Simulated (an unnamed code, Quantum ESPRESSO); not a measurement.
## (Ga1-xAlx)2O3 corundum: band gap against composition

How far does the gap depart from the straight line between the end members?

Calculated with the unnamed code, PBEsol, PAW files of the set soft_1, cutoff 600 eV, Fermi–Dirac smearing 0.02 eV, k-mesh 6×6×6, no spin polarisation, no spin-orbit coupling in one row; meshes follow the cell at fixed spacing.

Each composition is one ordered cell of the corundum structure with 4 sites to fill (x is the share of Al on the Ga sites), chosen so that its near-neighbour pairs are as close to random as the cell allows, with cell and atoms relaxed. The cell at x = 0.25: a = 5.2828 Å, b = 5.2828 Å, c = 5.2828 Å, α = 55.80°, β = 55.80°, γ = 55.80°.

```
atom       x       y       z
  Ga  0.6410  0.6410  0.6410
  Ga  0.1450  0.1450  0.1450
  Ga  0.3554  0.3554  0.3554
  Al  0.8504  0.8504  0.8504
   O  0.0529  0.4567  0.7486
   O  0.7486  0.0529  0.4567
   O  0.4567  0.7486  0.0529
   O  0.9478  0.5661  0.2361
   O  0.2361  0.9478  0.5661
   O  0.5661  0.2361  0.9478
```

| x | formula | space group | gap (eV) |
| --- | --- | --- | --- |
| 0 | Ga2O3 | R-3c | 2.699 |
| 0.25 | AlGa3O6 | R3 | 3.322 |
| 0.75 | Al3GaO6 | R3 | 4.793 |
| 1 | Al2O3 | R-3c | 6.038 |

**Question.** Fit the trend and give the value at x = 0.5, a row left out above.

The law is y = (1 − x) y0 + x y1 − b x(1 − x). With w = x(1 − x) and δ the distance of each inner row from the straight line, b = −Σδw/Σw².

| x | w | δ |
| --- | --- | --- |
| 0.25 | 0.1875 | −0.212 |
| 0.75 | 0.1875 | −0.410 |

Σδw = −0.1166 and Σw² = 0.07031, so b = 1.659 eV. At x = 0.5 the law gives 3.954 eV. The run itself gives 4.031 eV, so the estimate misses by 0.077 eV; the fitted rows themselves lie up to 0.099 eV off the law.

In some rows both band edges lie at the zone centre of the cell and in others not, so the gap changes its kind along x.

At least one end member isn't in its most stable structure here.

One small ordered cell stands for each composition, so a random alloy may differ. Semilocal functionals give gaps that are too small, and the error differs from valley to valley, so the order of close valleys can be wrong too.

The same fit over all rows at other levels or in other programs gives b = 1.503 eV with PBEsol (Quantum ESPRESSO, GBRV).

Wall times in the study that this comes from, which may hold more runs than are used here (PBEsol, 10 atoms), on shared hosts:

| program | run | formula | k-mesh | cutoff | hardware | wall time |
| --- | --- | --- | --- | --- | --- | --- |
| unnamed code | cell relaxation and bands | Ga2O3 | 6×6×6 | 600 eV | 4 threads of AMD EPYC 9B14 (Zen 4) | 18 s |
| unnamed code | cell relaxation and bands | AlGa3O6 | 6×6×6 | 600 eV | 4 threads of Arm Neoverse V1 | 63 s |
| unnamed code | cell relaxation and bands | AlGaO3 | 6×6×6 | 600 eV | 4 threads of Arm Neoverse V1 | 44 s |
| unnamed code | cell relaxation and bands | Al3GaO6 | 7×7×7 | 600 eV | 4 threads of Arm Neoverse V2 | 65 s |
| unnamed code | cell relaxation and bands | Al2O3 | 7×7×7 | 600 eV | 4 threads of Arm Neoverse N1 | 34 s |

[Logs are printed without paths, hosts, clocks, repeated set-up lines and the standing remarks that a program may print on its own settings, such as how far it seeks lower states.]

[This study's Quantum ESPRESSO runs used version 7.5.]
